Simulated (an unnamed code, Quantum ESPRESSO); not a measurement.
# Band edges of honeycomb SnS, 1 layer under strain, part 2 of 2

Wanted: deformation of the bands of honeycomb SnS, 1 layer, driven from Python.

Quantum ESPRESSO 7.5; plane-wave DFT, PBE, GBRV ultrasoft pseudopotentials; geometry by the unnamed code with PAW datasets.

So far: Starting point; Relaxation with the unnamed code.

## 3. Running the series

Under ESM bc1 levels count from the vacuum, or from the mean of the two vacuum levels where the sheet has a dipole, so band edges at unlike strains can be compared.

Level of this step: plane-wave DFT, PBE, GBRV ultrasoft pseudopotentials (Quantum ESPRESSO 7.5).

run.py

```python
import json
import numpy as np
from ase import Atoms
from ase.calculators.espresso import Espresso, EspressoProfile

profile = EspressoProfile(command='mpirun -n 2 pw.x -nk 2', pseudo_dir='../pseudo')
pseudopotentials = {'S': 's_pbe_v1.4.uspp.F.UPF', 'Sn': 'sn_pbe_v1.4.uspp.F.UPF'}
system = {'ecutwfc': 40, 'ecutrho': 200, 'occupations': 'smearing', 'smearing': 'fd', 'degauss': 0.002}


def calculator(name, kpts, **extra):
    data = dict(control=dict(tprnfor=True, verbosity='high', disk_io='none'),
                system=system | extra,
                electrons=dict(conv_thr=1e-09, mixing_beta=0.4, mixing_mode='plain',
                               electron_maxstep=100))
    return Espresso(profile=profile, directory=name, pseudopotentials=pseudopotentials, kpts=kpts, input_data=data)


def centre(atoms):
    z = atoms.positions[:, 2]
    atoms.positions[:, 2] -= (z.max() + z.min()) / 2  # ESM wants the slab about z = 0
    return atoms

sheet = Atoms(
    ['S', 'Sn'],
    scaled_positions=[
        [0.6666666667, 0.3333333333, 0.4557883720],
        [0.3333333333, 0.6666666667, 0.5442116280]],
    cell=[
        [3.759604519437, 0.000000000000, 0.000000000000],
        [-1.879802259718, 3.255913022015, 0.000000000000],
        [0.000000000000, 0.000000000000, 16.460000000000]],
    pbc=True)

rows = []
for strain in [-0.03, -0.015, 0.0, 0.015, 0.03]:
    atoms = sheet.copy()
    atoms.set_cell(sheet.cell.array * [[1 + strain], [1 + strain], [1]], scale_atoms=True)
    atoms = centre(atoms)
    atoms.calc = calculator(f's{strain:+.3f}', (12, 12, 1), assume_isolated='esm', esm_bc='bc1', nbnd=14)
    energy = atoms.get_potential_energy()
    levels = np.array([atoms.calc.get_eigenvalues(kpt=i) for i in range(len(atoms.calc.get_ibz_k_points()))])
    top, bottom = levels[:, 9].max(), levels[:, 10].min()
    direct = (levels[:, 10] - levels[:, 9]).min()
    rows.append([strain, energy, top, bottom, direct])
    print(f'strain {strain:+.3f}: E = {energy:.5f} eV, valence top {top:.3f}, conduction bottom {bottom:.3f}, '
          f'gap {bottom - top:.3f}, least direct gap {direct:.3f} eV')

x, energy, top, bottom, direct = np.array(rows).T
area = np.linalg.norm(np.cross(*sheet.cell[:2]))
stiffness = np.polyfit(x, energy, 2)[0] / area * 16.0218  # C11 + C12, heights clamped
print(f'valence and conduction edges move by {np.polyfit(x, top, 1)[0]:.2f} and {np.polyfit(x, bottom, 1)[0]:.2f} eV per unit biaxial strain')
print(f'C11 + C12 with clamped heights: {stiffness:.1f} N/m')
json.dump(dict(rows=rows, stiffness=stiffness), open('result.json', 'w'))
```

Run with:

```console
OMP_NUM_THREADS=1 python run.py
```

What it wrote:

```text
strain -0.030: E = -2495.04334 eV, valence top -6.137, conduction bottom -3.770, gap 2.366, least direct gap 2.678 eV
strain -0.015: E = -2495.07150 eV, valence top -6.107, conduction bottom -3.766, gap 2.341, least direct gap 2.643 eV
strain +0.000: E = -2495.08032 eV, valence top -6.077, conduction bottom -3.759, gap 2.318, least direct gap 2.612 eV
strain +0.015: E = -2495.07205 eV, valence top -6.048, conduction bottom -3.750, gap 2.297, least direct gap 2.582 eV
strain +0.030: E = -2495.04860 eV, valence top -6.012, conduction bottom -3.741, gap 2.271, least direct gap 2.538 eV
valence and conduction edges move by 2.06 and 0.50 eV per unit biaxial strain
C11 + C12 with clamped heights: 50.0 N/m
```

Hardware: 2 MPI ranks of Arm Neoverse V2, shared host.

The input that ASE wrote for the first run, and its log:

```
&CONTROL
   verbosity        = 'high'
   tprnfor          = .true.
   disk_io          = 'none'
   pseudo_dir       = '../pseudo'
/
&SYSTEM
   nbnd             = 14
   ecutwfc          = 40
   ecutrho          = 200
   occupations      = 'smearing'
   degauss          = 0.002
   smearing         = 'fd'
   assume_isolated  = 'esm'
   esm_bc           = 'bc1'
   ntyp             = 2
   nat              = 2
   ibrav            = 0
/
&ELECTRONS
   electron_maxstep = 100
   conv_thr         = 1e-09
   mixing_mode      = 'plain'
   mixing_beta      = 0.4
/
&IONS
/
&CELL
/
&FCP
/
&RISM
/
ATOMIC_SPECIES
S 32.06 s_pbe_v1.4.uspp.F.UPF
Sn 118.71 sn_pbe_v1.4.uspp.F.UPF

K_POINTS automatic
12 12 1  0 0 0

CELL_PARAMETERS angstrom
3.64681638385389 0.00000000000000 0.00000000000000
-1.82340819192646 3.15823563135455 0.00000000000000
0.00000000000000 0.00000000000000 16.46000000000000

ATOMIC_POSITIONS angstrom
S 1.8234081921 1.0527452103 -0.7277233969  
Sn -0.0000000002 2.1054904210 0.7277233969
```

```text
Program PWSCF v.7.5 starts
[citation notice left out]

     Parallel version (MPI & OpenMP), running on       2 processor cores
     Number of MPI processes:                 2
     Threads/MPI process:                     1

     MPI processes distributed on     1 nodes
[... 1 line left out ...]

Warning: card &CELL ignored
Warning: card &FCP ignored
Warning: card &RISM ignored

     Current dimensions of program PWSCF are:
     Max number of different atomic species (ntypx) = 10
     Max number of k-points (npk) =  40000
     Max angular momentum in pseudopotentials (lmaxx) =  4
     Message from routine setup:
     using ibrav=0 with symmetry is DISCOURAGED, use correct ibrav instead

     K-points division:     npool     =       2
     Subspace diagonalization in iterative solution of the eigenvalue problem:
     a serial algorithm will be used

     G-vector sticks info
     --------------------
     sticks:   dense  smooth     PW     G-vecs:    dense   smooth      PW
     Sum         649     517    163                61149    43697    7251

     Using Slab Decomposition

     bravais-lattice index     =            0
     lattice parameter (alat)  =       6.8915  a.u.
     unit-cell volume          =    1279.3367 (a.u.)^3
     number of atoms/cell      =            2
     number of atomic types    =            2
     number of electrons       =        20.00
     number of Kohn-Sham states=           14
     kinetic-energy cutoff     =      40.0000  Ry
     charge density cutoff     =     200.0000  Ry
     scf convergence threshold =      1.0E-09
     mixing beta               =       0.4000
     number of iterations used =            8  plain     mixing
     Exchange-correlation=  SLA  PW   PBX  PBC
                           (   1   4   3   4   0   0   0)

     Effective Screening Medium Method
     =================================
     Boundary Conditions: Vacuum-Slab-Vacuum
     total charge in unit cell        =   0.0000
     grid points for fit at edges     =        4

[... 10 lines left out ...]
     PseudoPot. # 1 for S  read from file:
     ../pseudo/s_pbe_v1.4.uspp.F.UPF
     Pseudo is Ultrasoft + core correction, Zval =  6.0
     Generated by new atomic code, or converted to UPF format
     Using radial grid of  907 points,  6 beta functions with:
                l(1) =   0
                l(2) =   0
                l(3) =   1
                l(4) =   1
                l(5) =   2
                l(6) =   2
     Q(r) pseudized with  8 coefficients,  rinner =    1.300   1.300   1.300
                                                       1.300   1.300

     PseudoPot. # 2 for Sn read from file:
     ../pseudo/sn_pbe_v1.4.uspp.F.UPF
     Pseudo is Ultrasoft + core correction, Zval = 14.0
     Generated by new atomic code, or converted to UPF format
     Using radial grid of  891 points,  6 beta functions with:
                l(1) =   0
[... 374 lines left out ...]

[... 1 line left out ...]

     total energy              =    -183.38231893 Ry
     estimated scf accuracy    <          4.3E-09 Ry

     iteration # 14     ecut=    40.00 Ry     beta= 0.40
[... 1 line left out ...]

[... 1 line left out ...]
------------------
[... 1 line left out ...]

     negative rho (up, down):  3.533E-05 0.000E+00

[... 1 line left out ...]

     End of self-consistent calculation

          k = 0.0000 0.0000 0.0000 (  5397 PWs)   bands (ev):

   -26.4267 -26.4267 -26.3120 -26.3048 -26.3048 -19.0727 -11.8457  -6.5679
    -6.5679  -6.5188  -3.0705  -0.7490  -0.3251  -0.3251

     occupation numbers
     1.0000   1.0000   1.0000   1.0000   1.0000   1.0000   1.0000   1.0000
     1.0000   1.0000   0.0000   0.0000   0.0000   0.0000

[... 108 lines left out ...]

     the Fermi energy is    -4.6144 ev

!    total energy              =    -183.38231893 Ry
     estimated scf accuracy    <          1.7E-10 Ry
     smearing contrib. (-TS)   =      -0.00000000 Ry
     internal energy E=F+TS    =    -183.38231893 Ry

     The total energy is F=E-TS. E is the sum of the following terms:
     one-electron contribution =     162.75128314 Ry
     hartree contribution      =     -78.66774650 Ry
     xc contribution           =     -51.42393528 Ry
     ewald contribution        =    -216.04192029 Ry

     convergence has been achieved in  14 iterations

     negative rho (up, down):  3.533E-05 0.000E+00

     Forces acting on atoms (cartesian axes, Ry/au):

     atom    1 type  1   force =     0.00000000    0.00000000   -0.01996687
     atom    2 type  2   force =     0.00000000    0.00000000    0.01981768
     The non-local contrib.  to forces
     atom    1 type  1   force =     0.00000000    0.00000000    0.24337058
     atom    2 type  2   force =     0.00000000    0.00000000   -0.66213591
     The ionic contribution  to forces
     atom    1 type  1   force =    -0.00000000    0.00000000  -22.15090688
     atom    2 type  2   force =     0.00000000   -0.00000000   22.15090688
     The local contribution  to forces
     atom    1 type  1   force =    -0.00000000    0.00000000   21.90059350
     atom    2 type  2   force =     0.00000003   -0.00000002  -21.47018622
     The core correction contribution to forces
     atom    1 type  1   force =     0.00000000   -0.00000000   -0.01301354
     atom    2 type  2   force =     0.00000000   -0.00000000    0.00130865
     The Hubbard contrib.    to forces
     atom    1 type  1   force =     0.00000000    0.00000000    0.00000000
     atom    2 type  2   force =     0.00000000    0.00000000    0.00000000
     The SCF correction term to forces
     atom    1 type  1   force =    -0.00000000    0.00000000   -0.00001054
     atom    2 type  2   force =     0.00000000   -0.00000000   -0.00007571

     Total force =     0.028132     Total SCF correction =     0.000076
     Message from routine punch:
     Nothing written, as per user request (disk_io='none')

[... 1 line left out ...]

[... 1 line left out ...]

[... 1 line left out ...]

[... 3 lines left out ...]

[... 1 line left out ...]

[... 2 lines left out ...]

[... 1 line left out ...]

[... 1 line left out ...]

=------------------------------------------------------------------------------=
   JOB DONE.
=------------------------------------------------------------------------------=
```

Numbers from this step:

- biaxial stiffness: 49.99 N/m

Table of band edge from the vacuum level by biaxial strain:

```csv
biaxial strain (%),valence top (eV),conduction bottom (eV)
-3.00,-6.14,-3.77
-1.50,-6.11,-3.77
0.00,-6.08,-3.76
1.50,-6.05,-3.75
3.00,-6.01,-3.74
```

Gap against biaxial strain:

```csv
biaxial strain (%),on the mesh (eV),least direct (eV)
-3.00,2.37,2.68
-1.50,2.34,2.64
0.00,2.32,2.61
1.50,2.30,2.58
3.00,2.27,2.54
```

Table of energy over the lowest by biaxial strain:

```csv
biaxial strain (%),energy over the lowest (meV)
-3.00,37.0
-1.50,8.83
0.00,0
1.50,8.27
3.00,31.7
```

## 4. The script: LDA, GBRV ultrasoft

Level of this step: plane-wave DFT, LDA, GBRV ultrasoft pseudopotentials (Quantum ESPRESSO 7.5).

run.py is the input of step 3 with these lines changed:

```diff
@@ -6,3 +6,3 @@
 profile = EspressoProfile(command='mpirun -n 2 pw.x -nk 2', pseudo_dir='../pseudo')
-pseudopotentials = {'S': 's_pbe_v1.4.uspp.F.UPF', 'Sn': 'sn_pbe_v1.4.uspp.F.UPF'}
+pseudopotentials = {'S': 's_lda_v1.4.uspp.F.UPF', 'Sn': 'sn_lda_v1.4.uspp.F.UPF'}
 system = {'ecutwfc': 40, 'ecutrho': 200, 'occupations': 'smearing', 'smearing': 'fd', 'degauss': 0.002}
```

Run with:

```console
OMP_NUM_THREADS=1 python run.py
```

What it wrote:

```text
strain -0.030: E = -2490.07682 eV, valence top -6.355, conduction bottom -4.056, gap 2.300, least direct gap 2.583 eV
strain -0.015: E = -2490.06291 eV, valence top -6.324, conduction bottom -4.055, gap 2.269, least direct gap 2.547 eV
strain +0.000: E = -2490.03134 eV, valence top -6.293, conduction bottom -4.052, gap 2.241, least direct gap 2.514 eV
strain +0.015: E = -2489.98440 eV, valence top -6.262, conduction bottom -4.046, gap 2.216, least direct gap 2.484 eV
strain +0.030: E = -2489.92388 eV, valence top -6.224, conduction bottom -4.040, gap 2.184, least direct gap 2.398 eV
valence and conduction edges move by 2.16 and 0.27 eV per unit biaxial strain
C11 + C12 with clamped heights: 45.1 N/m
```

Numbers from this step:

```
biaxial stiffness : 45.13 N/m
```

Band edge from the vacuum level against biaxial strain:

```csv
biaxial strain (%),valence top (eV),conduction bottom (eV)
-3.00,-6.36,-4.06
-1.50,-6.32,-4.05
0.00,-6.29,-4.05
1.50,-6.26,-4.05
3.00,-6.22,-4.04
```

Gap against biaxial strain:

```csv
biaxial strain (%),on the mesh (eV),least direct (eV)
-3.00,2.30,2.58
-1.50,2.27,2.55
0.00,2.24,2.51
1.50,2.22,2.48
3.00,2.18,2.40
```

Table of energy over the lowest by biaxial strain:

```csv
biaxial strain (%),energy over the lowest (meV)
-3.00,0
-1.50,13.9
0.00,45.5
1.50,92.4
3.00,153
```

## 5. Worked from the printed numbers

Under equal strain ε in the plane, E = A (C11 + C12) ε². From the points at ±1.5 %: d²E/dε² = (8.83 + 8.27 − 2 × 0.00) meV / 0.015² = 76 eV, and 76/(2 × 12.241 Å²) × 16.02 = 50 N/m.

## 6. Outcome

```
C11 + C12, heights clamped, PBE, GBRV ultrasoft                                         : 50 N/m
gap on the mesh at zero strain, PBE, GBRV ultrasoft                                     : 2.32 eV
valence top below the mean of the two vacuum levels at zero strain, PBE, GBRV ultrasoft : 6.08 eV
shift of the valence top per unit biaxial strain, PBE, GBRV ultrasoft                   : 2.1 eV
shift of the conduction bottom per unit biaxial strain, PBE, GBRV ultrasoft             : 0.5 eV
C11 + C12, heights clamped, LDA, GBRV ultrasoft                                         : 45 N/m
gap on the mesh at zero strain, LDA, GBRV ultrasoft                                     : 2.24 eV
valence top below the mean of the two vacuum levels at zero strain, LDA, GBRV ultrasoft : 6.29 eV
shift of the valence top per unit biaxial strain, LDA, GBRV ultrasoft                   : 2.2 eV
shift of the conduction bottom per unit biaxial strain, LDA, GBRV ultrasoft             : 0.3 eV
```

In words: The sheet's biaxial stiffness comes to 50 N/m and its gap at zero strain to 2.32 eV (PBE, GBRV ultrasoft). From −3 % to +3 % the gap on the mesh goes from 2.37 to 2.27 eV; it is indirect at every strain. Heights are clamped under strain, which makes a sheet with several atomic planes too stiff. Zero strain is the PBE cell; under LDA the energy is lowest at or beyond the end of the range, so its stiffness is taken away from its own minimum. Semilocal gaps are too small. The sheet carries a dipole, so the two faces have unlike vacuum levels and the zero lies between them. Spin-orbit coupling is left out; depending on the atoms that carry the levels of interest, it can split and shift them by tens to hundreds of meV.

[Logs are printed without paths, hosts, clocks, repeated set-up lines and the standing remarks that a program may print on its own settings, such as how far it seeks lower states.]

[Hosts, paths, dates, database ids (printed as entryN), source tags and the programs' standing remarks are cut or masked in the printed files.]

[Maps of the electrostatic potential energy from the unnamed code leave out the sawtooth potential of an applied field or a dipole correction, so their vacuum need not be flat; planar profiles and work functions include it.]
